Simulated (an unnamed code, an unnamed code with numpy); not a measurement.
## BN (3C polytype, cell built by hand): Seebeck coefficient, 600 K against p-type doping, fitted and tested on a withheld row

System: BN (3C polytype, cell built by hand), 1 B and 1 N in the cell, space group F-43m. Cell as run: a = 2.552, b = 2.552, c = 2.552 Å, angles 60.0, 60.0, 60.0°, 2 atoms. From the study “Band extrema and thermoelectric coefficients of BN (3C polytype, cell built by hand)”.

Method: DFT r2SCAN, scalar-relativistic, plane waves, PAW; PAW set soft_1 (unnamed code). Settings shared by all rows: cutoff 600 eV. At 300 K and 1e18 cm⁻³ the holes give a Lorenz number of 2.38e-8 V²/K², against 1.86e-8 for one parabolic band: non-parabolic or further bands raise it, and so does an edge that the interpolation resolves poorly, so the value is rough. Semilocal functionals usually give gaps that are too small, and light masses that are too light along with them. Without spin–orbit coupling the valence top is threefold; the coupling would split off one band and change the heavy-hole masses. The cell was built by hand with ideal stacking and relaxed free-standing, without a substrate.

Boltzmann transport in rigid bands with a constant relaxation time, without phonon drag. Mean of the diagonal.

The table, with one value held back:

```csv
p-type doping (cm⁻³),"Seebeck coefficient, 600 K (μV/K)"
1.000e17,886.8
1.000e18,688.4
3.000e18,593.8
1.000e19,490.4
3.000e19,?
1.000e20,296.3
3.000e20,208.4
1.000e21,118.3
```

Choose a law, fit it, and give the withheld Seebeck coefficient, 600 K (p-type doping = 3.000e19 cm⁻³).

**Law.** For a non-degenerate semiconductor the Seebeck coefficient moves by (k/e) ln 10 = 198 μV/K for each decade of carriers, a straight line in log10 n. Only rows with |S| over 200 μV/K (a picked bound, near the onset of degeneracy) and past any maximum of |S| are used. In symbols, S = c0 + c1 log10 n, with Seebeck coefficient, 600 K in μV/K.

**Fit.** Least squares on 6 rows: the means are 18.8257 for log10 n and 527.35 for the value; the sums about the means are Sxx = 8.27271 and Sxy = -1616.84. So c1 = Sxy/Sxx = -195.443 and c0 = 527.35 − c1 × 18.8257 = 4206.7.

| p-type doping (cm⁻³) | log10 n | computed | fit | computed − fit |
| --- | --- | --- | --- | --- |
| 1.000e17 | 17 | 886.8 | 884.17 | 2.63 |
| 1.000e18 | 18 | 688.4 | 688.73 | -0.33 |
| 3.000e18 | 18.477 | 593.8 | 595.50 | -1.70 |
| 1.000e19 | 19 | 490.4 | 493.28 | -2.88 |
| 1.000e20 | 20 | 296.3 | 297.84 | -1.54 |
| 3.000e20 | 20.477 | 208.4 | 204.61 | 3.79 |

The slope is -195 μV/K a decade, 99 % of the non-degenerate 198.

**Prediction.** At p-type doping = 3.000e19 cm⁻³, log10 n = 19.477, so the law predicts 400.06 μV/K. The computed value is 396.8 μV/K, 3.26 below the prediction (0.8 % of it). The row lies between fitted rows, so this is an interpolation. The miss is 1.3 times the rms residual of the fit, 2.41.

Measured cost of this study's runs, whether or not they are used above (unnamed code, r2SCAN, BN, 2 atoms, cutoff 600 eV), all on 4 threads of Intel Xeon at 2.50GHz (Skylake/Cascade Lake), shared host:

| run | k-mesh | dense mesh | runs | wall time |
| --- | --- | --- | --- | --- |
| SCF | 8×8×8 | – | 1 | 1.4 s |
| cell relaxation | 10×10×10 | – | 2 | 3.2 to 5.7 s each |
| SCF, dense-mesh levels and bands, from a saved state | 10×10×10 | 18×18×18 | 1 | 3.8 s |
| SCF and states at listed k-points, from a saved state | 10×10×10 | – | 1 | 2.8 s |

Each time is that of one step. Some steps read the files of earlier runs, which need not all be listed here.

[Launcher and loader lines and one remark on files are left out of these logs.]

[Logs are printed without paths, hosts, clocks, repeated set-up lines and the standing remarks that a program may print on its own settings, such as how far it seeks lower states.]

[Hosts, paths, dates, database ids (printed as entryN), source tags and the programs' standing remarks are cut or masked in the printed files.]
